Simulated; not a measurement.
**Ti2CO2 MXene bilayer (AB) in a perpendicular field**

What dipole does a perpendicular field induce in the Ti2CO2 MXene bilayer (AB), and does the gap follow? A positive field points along +c.

Main program and level: unnamed code; plane-wave DFT, r2SCAN-D4, built-in PAW (set soft_1); PAW set soft_1.

This is a report of a sequence of runs, with most program output left out.

### 1. The starting structure

The cell holds 10 atoms: 4 O, 4 Ti and 2 C. Its edges and angles: a = 3.100 Å, b = 3.100 Å, c = 55.386 Å, α = 90.0°, β = 90.0°, γ = 120.0°. Regions: layer 1: Ti2CO2 MXene, 5 atoms (2 O, 2 Ti and 1 C); layer 2: Ti2CO2 MXene, 5 atoms (2 O, 2 Ti and 1 C). Vacuum lies along c.

### 2. Relaxation

The starting cell is a guess, so the in-plane lattice and the atoms are relaxed first, with the slab cut off from its images along the normal.

The input, input.yaml:

```yaml
crystal:
  lattice:
    - [3.10024, 0.0, 0.0]
    - [-1.55012, 2.6848865978, 0.0]
    - [0.0, 0.0, 55.3861204531]
  atoms:
    - { symbol: O, position: [0.3333333333, 0.6666666667, 0.3899894021] }
    - { symbol: Ti, position: [0.6666666667, 0.3333333333, 0.4098185217] }
    - { symbol: C, position: [0.0, 0.0, 0.431904779] }
    - { symbol: Ti, position: [0.3333333333, 0.6666666667, 0.4539910363] }
    - { symbol: O, position: [0.6666666667, 0.3333333333, 0.4738201559] }
    - { symbol: O, position: [0.6666666667, 0.3333333333, 0.5261798441] }
    - { symbol: Ti, position: [0.0, 0.0, 0.5460089637] }
    - { symbol: C, position: [0.3333333333, 0.6666666667, 0.568095221] }
    - { symbol: Ti, position: [0.6666666667, 0.3333333333, 0.5901814783] }
    - { symbol: O, position: [0.0, 0.0, 0.6100105979] }
  periodic: [true, true, false]
kpoints:
  mp_grid: { grid: [12, 12, 1] }
hamiltonian:
  xc: r2scan
  dispersion: d4
  pseudopotentials: { kind: paw, paw: { folder: soft_1 } }
scf:
  occupations: { method: fermi_dirac, width: 0.05 }
  convergence: { dr2_threshold: 1.0e-09 }
relax:
  f_tol: 0.004
  max_steps: 90
  cell: {}
output:
  write_potential: true
  write_density: true
  volumetric_format: npy
```

The run is started by

```
> dft run input.yaml --threads 4 --pin off --max-ram 6144MiB --backend cpu --events-out ev --progress --plain --runs-dir out
```

Run time: 2.2 min. Hardware: 4 threads of Arm Neoverse V2, shared host; peak memory 2 GiB; 8.5 min of CPU time.

Relaxation path:

| step | energy less that of the first step (eV) | largest force component (eV/Å) | volume (Å³) |
| --- | --- | --- | --- |
| 1 | 0.0000 | 4.0730 | 461.02 |
| 2 | -1.9035 | 0.7395 | 436.22 |
| 3 | -1.9248 | 0.6619 | 443.24 |
| 4 | -2.0189 | 0.0718 | 435.81 |
| 5 | -2.0194 | 0.0137 | 435.59 |
| 6 | -2.0194 | 0.0008 | 435.69 |
| 7* | -2.0149 | 0.0008 | 435.69 |

Relaxation steps marked * repeat the geometry before them on a plane-wave basis chosen anew for their cell, so energy and pressure can jump there.

The run keeps the 12 symmetry operations that it works with, so distortions that break them were not tested.

| cell as run | before | after | change |
| --- | --- | --- | --- |
| a (Å) | 3.100 | 3.014 | -2.8 % |
| b (Å) | 3.100 | 3.014 | -2.8 % |

The atoms that moved most (Å, along periodic axes as changes of fractional coordinates times the final cell, across vacuum about the mean position):

| atom | dx | dy | dz | length |
| --- | --- | --- | --- | --- |
| O1 | 0.000 | 0.000 | 0.156 | 0.156 |
| O10 | 0.000 | 0.000 | -0.156 | 0.156 |
| Ti7 | 0.000 | 0.000 | -0.114 | 0.114 |
| Ti4 | 0.000 | 0.000 | 0.114 | 0.114 |
| O6 | 0.000 | 0.000 | 0.089 | 0.089 |
| O5 | 0.000 | 0.000 | -0.089 | 0.089 |
| Ti9 | 0.000 | 0.000 | 0.047 | 0.047 |
| Ti2 | 0.000 | 0.000 | -0.047 | 0.047 |

This step gave:

* energy at zero smearing: -12807.9398 eV

The lattice constant a goes from 3.100 to 3.014 Å.

### 3. Single point, field 0

A sawtooth potential applies the field, turning back in the middle of the vacuum. With the dipole correction the typed value is the field outside the slab. The induced dipole is small, so the SCF threshold is tight.

The cell differs from the one that the last finished run ended in (c 55.386 → 29.874 Å).

The input, input.yaml:

```yaml
crystal:
  lattice:
    - [3.0138479305, 0.0, 0.0]
    - [-1.5069239653, 2.610068871, 0.0]
    - [0.0, 0.0, 29.8744625065]
  atoms:
    - { symbol: O, position: [0.3333333333, 0.6666666667, 0.3012606502] }
    - { symbol: Ti, position: [0.6666666667, 0.3333333333, 0.3312323931] }
    - { symbol: C, position: [0.0, 0.0, 0.374888706] }
    - { symbol: Ti, position: [0.3333333333, 0.6666666667, 0.4185337998] }
    - { symbol: O, position: [0.6666666667, 0.3333333333, 0.4484683746] }
    - { symbol: O, position: [0.6666666667, 0.3333333333, 0.5515316254] }
    - { symbol: Ti, position: [0.0, 0.0, 0.5814662002] }
    - { symbol: C, position: [0.3333333333, 0.6666666667, 0.625111294] }
    - { symbol: Ti, position: [0.6666666667, 0.3333333333, 0.6687676069] }
    - { symbol: O, position: [0.0, 0.0, 0.6987393498] }
kpoints:
  mp_grid: { grid: [18, 18, 1] }
  band_path:
    path: [[0, 0, 0], [0.5, 0, 0], [0.33333333, 0.33333333, 0], [0, 0, 0]]
    npoints: 16
hamiltonian:
  xc: r2scan
  dispersion: d4
  pseudopotentials: { kind: paw, paw: { folder: soft_1 } }
scf:
  occupations: { method: fermi_dirac, width: 0.05 }
  convergence: { dr2_threshold: 1.0e-10 }
efield:
  axis: 3
  dipole_correction: true
  ramp_position: 0.97
  ramp_width: 0.06
  amplitude: 0
output:
  dos: { projected: true, e_range: [-6, 5] }
  bader: true
  write_potential: true
  write_density: true
  volumetric_format: npy
  elf: true
```

Run time: 77 s. Hardware: 4 threads; peak memory 1.4 GiB.

This step gave:

```
energy at zero smearing            : -12807.9420 eV
dipole along the normal            : -4.45e-6 e·Å
gap along the path                 : 0.5169 eV
smallest direct gap along the path : 0.8374 eV
ionisation energy, upper face      : 5.930 eV
electron affinity, upper face      : 5.413 eV
gap, the smaller of path and mesh  : 0.5169 eV
```

Running mean over a fixed 2.5 Å (it still follows the layers) of the planar mean; the ramp of the sawtooth is left out. The electron's electrostatic potential energy less the Fermi level by z:

z (Å), electron's electrostatic potential energy less the Fermi level (eV) and a bar from the least value:
```
      3.5        5.7 ##############################
      4.0        5.7 ##############################
      4.5        5.7 ##############################
      5.0        5.7 ##############################
      5.5        5.7 ##############################
      6.0        5.7 ##############################
      6.5        5.7 ##############################
      7.0        5.5 ##############################
      7.5        4.3 ###########################
      8.0        1.4 ######################
      8.5       -2.4 ###############
      9.0       -6.2 ########
      9.5       -8.9 ###
     10.0      -10.5 
     10.5      -10.2 #
     11.0       -9.5 ##
     11.5       -9.6 ##
     12.0      -10.4 
     12.5      -10.3 
     13.0       -8.5 ####
     13.5       -5.5 #########
     14.0       -1.7 ################
     14.5        1.9 #######################
     15.0        3.3 #########################
     15.5        1.1 ######################
     16.0       -2.7 ###############
     16.5       -6.4 ########
     17.0       -9.1 ###
     17.5      -10.5 
     18.0      -10.2 #
     18.5       -9.5 ##
     19.0       -9.6 ##
     19.5      -10.5 
     20.0      -10.2 #
     20.5       -8.4 ####
     21.0       -5.3 ##########
     21.5       -1.5 #################
     22.0        2.3 ########################
     22.5        4.8 ############################
     23.0        5.6 ##############################
     23.5        5.7 ##############################
     24.0        5.7 ##############################
     24.5        5.7 ##############################
     25.0        5.7 ##############################
     25.5        5.7 ##############################
     26.0        5.7 ##############################
     26.5        5.7 ##############################
```

The density of states has structure finer than the step of the table below, so its rows give means over 0.2 eV, whole bins alone (the curve runs from -6 to 1.28 eV). Peaks (eV: height): -5.78: 12.4, -5.42: 13.6, -5.12: 22.5, -4.90: 20.6, -4.65: 27.7, -4.59: 20.5, 0.70: 15.1.

Table of density of states by energy, zero at the Fermi level of the run, which the smearing sets inside the gap; means over each step:

| energy (eV) | density of states (states/eV a cell) |
| --- | --- |
| -5.8 | 7.66 |
| -5.6 | 6.02 |
| -5.4 | 10.8 |
| -5.2 | 17.6 |
| -5.0 | 16.3 |
| -4.8 | 9.86 |
| -4.6 | 15.0 |
| -4.4 | 3.96 |
| -4.2 | 0.215 |
| -4.0 | 0.819 |
| -3.8 | 3.06 |
| -3.6 | 4.09 |
| -3.4 | 4.51 |
| -3.2 | 4.48 |
| -3.0 | 3.80 |
| -2.8 | 3.78 |
| -2.6 | 4.12 |
| -2.4 | 5.94 |
| -2.2 | 6.63 |
| -2.0 | 5.42 |
| -1.8 | 3.62 |
| -1.6 | 2.59 |
| -1.4 | 2.71 |
| -1.2 | 2.08 |
| -1.0 | 0.744 |
| -0.8 | 0.545 |
| -0.6 | 0.423 |
| -0.4 | 0.274 |
| -0.2 | 0.0263 |
| 0.0 | 0 |
| 0.2 | 0.0125 |
| 0.4 | 2.62 |
| 0.6 | 6.63 |
| 0.8 | 7.47 |
| 1.0 | 3.83 |

Projected DOS per atom over height of the atomic layer and energy from the Fermi level. Layers: O Ti C Ti O O Ti C Ti O from below.

Ten even steps from '0' (0.00 states/eV) to '9' (2.84 states/eV), each cell a mean:
```
0101001010
0505005050
0202002020
0000000000
0000000000
0000000000
0000000000
0010000100
0020000200
0131001310
1151111511
1131111311
0021001200
1121111211
1121111211
0010000100
0000000000
6101661016
7212772127
9333993339
4212442124
5202552025
```
Columns: height of the atomic layer (Å) from 9 to 20.9 (not evenly spaced); rows upwards: energy from the Fermi level (eV) from -5.96 to 1.24.

Electronic bands along the path, in eV, zero at the Fermi level of the run, which the smearing sets inside the gap:

| point | band 37 | band 38 | band 39 | band 40 | band 41 | band 42 | band 43 | band 44 |
| --- | --- | --- | --- | --- | --- | --- | --- | --- |
| Γ | -0.23 | -0.23 | -0.22 | -0.22 | 0.62 | 0.62 | 0.62 | 0.62 |
| halfway | -1.73 | -1.69 | -1.68 | -1.68 | 0.56 | 0.59 | 1.46 | 1.46 |
| M | -2.26 | -2.22 | -1.85 | -1.84 | 0.30 | 0.33 | 1.59 | 1.61 |
| halfway | -2.84 | -2.78 | -2.57 | -2.52 | 0.86 | 0.86 | 1.59 | 1.60 |
| K | -3.35 | -3.25 | -3.25 | -3.11 | 1.13 | 1.13 | 1.58 | 1.58 |
| halfway | -2.43 | -2.41 | -1.91 | -1.87 | 0.75 | 0.75 | 1.66 | 1.69 |
| Γ | -0.23 | -0.23 | -0.22 | -0.22 | 0.62 | 0.62 | 0.62 | 0.62 |

Electrostatic potential energy in the ca plane at fractional y = 0.667, with atoms of O and Ti and C within 0.2 Å of it. With pseudopotentials it is smooth inside the atoms' cores, unlike the true potential.

Values in eV, 5 rows by 16 columns, each cell a mean:
```
  8   8   8   8   8   8   7   3 -13  -3   1   1   5   8   6  -6
  8   8   8   8   8   8   8   2  -7   0  -2  -8   4   8   6  -2
  8   8   8   8   8   8   8 -21  -7   3 -18 -33  -1   7   7   3
  8   8   8   8   8   8   7 -28 -10   3 -22 -36  -3   7   7   4
  8   8   8   8   8   8   8  -2  -4   1  -7 -18   3   7   7   0
```
Columns run along c (16.0 Å, from fractional 0.05 to 0.58 of the cell; values clipped at the 3rd and 97th percentile), rows up along a (3.0 Å). Atoms in or near the plane, at fractional coordinates: O at (0.30, 0.33), Ti at (0.42, 0.33).

ELF in the ca plane at fractional y = 0.667, with atoms of O and Ti and C within 0.2 Å of it. It is the smooth field of the valence electrons, not physical close to the nuclei.

Values, 5 rows by 16 columns, each cell a mean:
```
0.00 0.00 0.00 0.00 0.00 0.00 0.02 0.09 0.16 0.50 0.56 0.32 0.63 0.09 0.45 0.38
0.00 0.00 0.00 0.00 0.00 0.01 0.15 0.44 0.18 0.44 0.40 0.23 0.44 0.06 0.31 0.30
0.00 0.00 0.00 0.00 0.00 0.03 0.43 0.75 0.51 0.19 0.35 0.62 0.09 0.01 0.05 0.11
0.00 0.00 0.00 0.00 0.00 0.03 0.48 0.69 0.58 0.13 0.39 0.68 0.08 0.01 0.02 0.08
0.00 0.00 0.00 0.00 0.00 0.01 0.27 0.67 0.26 0.37 0.33 0.31 0.26 0.04 0.20 0.21
```
Columns run along c (16.0 Å, from fractional 0.05 to 0.58 of the cell), rows up along a (3.0 Å). Atoms in or near the plane, at fractional coordinates: O at (0.30, 0.33), Ti at (0.42, 0.33).

Valence density in the ca plane at fractional y = 0.667, with atoms of O and Ti and C within 0.2 Å of it. It is the smooth field of the valence electrons, not physical close to the nuclei.

Ten steps, logarithmic in the rise over the least value, from '0' (0 e/Å³) to '9' (10 e/Å³), each cell a mean:
```
43343322333210002344432222334443100000000000
43343322343210012344432222344443100000000000
33333333332100001233333333333332100000000000
22222477631100000112234554322211000000000000
31123699851000000011235665431110000000000000
31123699851000000011235665431110000000000000
22223578631000000111234555422111000000000000
22333334332100001223333333333322100000000000
```
Columns run along c (16.0 Å, from fractional 0.34 to 0.87 of the cell), rows up along a (3.0 Å). Atoms in or near the plane, at fractional coordinates: Ti at (0.42, 0.33), C at (0.63, 0.33).

The gap is 0.52 eV, with the valence edge 5.93 eV and the conduction edge 5.41 eV under the upper vacuum level.

### 4. Single point, field 0.03 V/Å

input.yaml: that of step 3 with these lines changed.

```diff
@@ -33,6 +33,4 @@
   ramp_width: 0.06
-  amplitude: 0
+  amplitude: 0.03
 output:
-  dos: { projected: true, e_range: [-6, 5] }
-  bader: true
   write_potential: true
@@ -40,2 +38 @@
   volumetric_format: npy
-  elf: true
```

It took 52 s on 4 threads; peak memory 1.3 GiB.

The dipole is 0.0143 e·Å, and the gap 0.477 eV.

### 5. Single point, field -0.03 V/Å

input.yaml: that of step 4 with these lines changed.

```diff
@@ -33,3 +33,3 @@
   ramp_width: 0.06
-  amplitude: 0.03
+  amplitude: -0.03
 output:
```

Elapsed: 52 s, on 4 threads; peak memory 1.4 GiB; 3.4 min of CPU time.

The dipole is -0.0143 e·Å, and the gap 0.477 eV.

### 6. Single point, field 0.15 V/Å

input.yaml: that of step 5 with these lines changed.

```diff
@@ -31,5 +31,5 @@
   dipole_correction: true
-  ramp_position: 0.97
-  ramp_width: 0.06
-  amplitude: -0.03
+  ramp_position: 0.9466
+  ramp_width: 0.1068
+  amplitude: 0.15
 output:
```

It took 52 s on 4 threads; peak memory 1.3 GiB.

The dipole is 0.0730 e·Å, and the gap 0.291 eV.

### 7. Single point, field 0.25 V/Å

input.yaml: that of step 6 with these lines changed.

```diff
@@ -33,3 +33,3 @@
   ramp_width: 0.1068
-  amplitude: 0.15
+  amplitude: 0.25
 output:
```

Run time: 52 s. Hardware: 4 threads; peak memory 1.3 GiB.

The dipole is 0.124 e·Å, and the gap 0.187 eV.

### 8. Atoms held, field -0.25 V/Å

input.yaml: that of step 7 with these lines changed.

```diff
@@ -33,4 +33,6 @@
   ramp_width: 0.1068
-  amplitude: 0.25
+  amplitude: -0.25
 output:
+  dos: { projected: true, e_range: [-6, 5] }
+  bader: true
   write_potential: true
@@ -38 +40,2 @@
   volumetric_format: npy
+  elf: true
```

Run time: 78 s. Hardware: 4 threads; peak memory 1.4 GiB; 5.1 min of CPU time.

The dipole is -0.124 e·Å, and the gap 0.187 eV.

### 9. Response, atoms held

This step: plane-wave DFT, r2SCAN-D4, built-in PAW (set soft_1); response to a field along the normal, atoms held; PAW set soft_1.

The dipoles give the slope, and the difference of two potentials shows where the field is screened.

Numbers from this step:

```yaml
equivalent_conductor_thickness_p_eps_0ae: 10.97 Å
distance_between_the_outer_atoms: 11.87 Å
```

Table of dipole of the cell by applied field:

| applied field (V/Å) | dipole of the cell (e·Å) |
| --- | --- |
| -0.250 | -0.124 |
| -0.030 | -0.0143 |
| 0.000 | -4.5e-6 |
| 0.030 | 0.0143 |
| 0.150 | 0.0730 |
| 0.250 | 0.124 |

Local field over the applied field, running mean. From the potentials at -0.03 and 0.03 V/Å; running mean over 2.5 Å. Local field over applied field against z:

| z (Å) | local field over applied field |
| --- | --- |
| 5 | 1.000 |
| 6 | 0.993 |
| 7 | 0.924 |
| 8 | 0.660 |
| 9 | 0.321 |
| 10 | 0.0996 |
| 11 | 0.0481 |
| 12 | 0.0558 |
| 13 | 0.179 |
| 14 | 0.429 |
| 15 | 0.559 |
| 16 | 0.397 |
| 17 | 0.153 |
| 18 | 0.0504 |
| 19 | 0.0485 |
| 20 | 0.116 |
| 21 | 0.360 |
| 22 | 0.701 |
| 23 | 0.942 |
| 24 | 0.995 |
| 25 | 1.000 |

The induced electron density oscillates, so the rows of the table below give means over windows of 2.12 Å about each position, cut where the curve ends. Its maxima inside the range that stand out by 2 % of the span (Å: e/Å³ per V/Å): 8.4: 0.00382, 9.2: 0.00185, 10.5: 7.3e-4, 12.5: 2.7e-4, 13.4: -0.00121, 15.8: 0.00321, 16.7: 0.00147, 17.9: 6.9e-4, 20.0: 2.3e-4, 21.0: -0.00150. Its minima: 8.9: 0.00150, 10.0: -2.3e-4, 11.9: -6.9e-4, 13.3: -0.00147, 14.1: -0.00320, 16.5: 0.00121, 17.4: -2.7e-4, 19.4: -7.3e-4, 20.7: -0.00185, 21.5: -0.00382.

Electrons, planar mean, per unit field. Table of induced electron density by z; means over each step:

| z (Å) | induced electron density (e/Å³ per V/Å) |
| --- | --- |
| 5.18 | 7.3e-6 |
| 7.30 | 0.00122 |
| 9.42 | 0.00123 |
| 11.54 | -3.5e-5 |
| 13.66 | -0.00168 |
| 15.78 | 0.00159 |
| 17.90 | 2.3e-4 |
| 20.02 | -7.0e-4 |
| 22.14 | -0.00183 |
| 24.26 | -2.5e-5 |

The smaller of the gaps on the path and on the k-mesh, counted as 0 under 0.03 eV. Table of gap by applied field:

| applied field (V/Å) | gap (eV) |
| --- | --- |
| -0.250 | 0.187 |
| -0.030 | 0.477 |
| 0.000 | 0.517 |
| 0.030 | 0.477 |
| 0.150 | 0.291 |
| 0.250 | 0.187 |

By hand: between -0.03 and 0.03 V/Å the dipole changes by 0.02861 e·Å, a slope of 0.4769 e·Å²/V. A perfect conductor of thickness t has p = ε₀AEt, so t = 180.95 × 0.4769 / 7.866 = 10.97 Å (e/ε₀ = 180.95 V·Å, A in Å²).

The induced dipole is that of a conductor 10.97 Å thick.

### 10. A changed input

This step: plane-wave DFT, r2SCAN-D4, built-in PAW.

A run with a changed input: it repeats the earlier run at 0.03 V/Å with total_charge to 1.

input.yaml: that of step 8 with these lines changed.

```diff
@@ -31,8 +31,6 @@
   dipole_correction: true
-  ramp_position: 0.9466
-  ramp_width: 0.1068
-  amplitude: -0.25
+  ramp_position: 0.97
+  ramp_width: 0.06
+  amplitude: 0.03
 output:
-  dos: { projected: true, e_range: [-6, 5] }
-  bader: true
   write_potential: true
@@ -40,2 +38,2 @@
   volumetric_format: npy
-  elf: true
+total_charge: 1
```

Run time: 0.02 s. Hardware: 4 threads; peak memory 0.031 GiB.

The input was rejected at the start.

The program's message: “Error: efield: with total_charge ≠ 0 without external_charges — the saw-weighted dipole of a charged cell depends on the ramp position (the isolated-slab reference a dipole correction restores does no …”

### 11. A changed input

This step: plane-wave DFT, r2SCAN-D4, built-in PAW (set soft_1).

An input spoilt on purpose, to show how the run answers: it repeats the earlier run at 0.03 V/Å with efield.ramp_width from 0.06 to 0.9, and scf.max_iter set to 75.

input.yaml: that of step 10 with these lines changed.

```diff
@@ -28,2 +28,3 @@
   convergence: { dr2_threshold: 1.0e-10 }
+  max_iter: 75
 efield:
@@ -32,3 +33,3 @@
   ramp_position: 0.97
-  ramp_width: 0.06
+  ramp_width: 0.9
   amplitude: 0.03
@@ -38,2 +39 @@
   volumetric_format: npy
-total_charge: 1
```

Wall time 0.4 s (4 threads); peak memory 0.48 GiB.

The program refused the input before any cycle.

The program's message: “Error: efield: ion 0 (O) at fractional coordinate 0.3013 along the field axis lies inside the sawtooth ramp with 2 of the planes that the density is read on at each end, [0.9611, 0.8789] — the ramp mu …”

The fault put into the input: a ramp so wide that it reaches the atoms.

### 12. What came out

```json
{"gap without field": "0.517 eV", "ionisation energy, upper face": "5.93 eV", "electron affinity, upper face": "5.41 eV", "equivalent conductor thickness, atoms held": "11.0 Å"}
```

What this shows: The induced dipole equals that of a perfect conductor 10.97 Å thick, while the outer atoms lie 11.87 Å apart; an out-of-plane ε follows only once a thickness t is chosen, by 1 − 1/ε = 10.97 Å / t. The gap goes from 0.52 eV to 0.19 eV at -0.25 V/Å. With the field reversed the gap is 0.19 eV at 0.25 V/Å. Semilocal functionals give gaps that are too small, and excitons are not included. The MXene's terminations sit over the metal atoms of its far layer; the site over carbon or nitrogen, which some compounds prefer, was not run.

[Logs are printed without paths, hosts, clocks, repeated set-up lines and the standing remarks that a program may print on its own settings, such as how far it seeks lower states.]

[Hosts, paths, dates, database ids (printed as entryN), source tags and the programs' standing remarks are cut or masked in the printed files.]

[Maps of the electrostatic potential energy from the program leave out the sawtooth potential of an applied field or a dipole correction, so their vacuum need not be flat; planar profiles and work functions include it.]

[The density of states shown here was stored with 400 of the rows of the run's finer table, so its peaks can read low, often by over a quarter, or be missed, and its means over a window can be off by a tenth or more.]
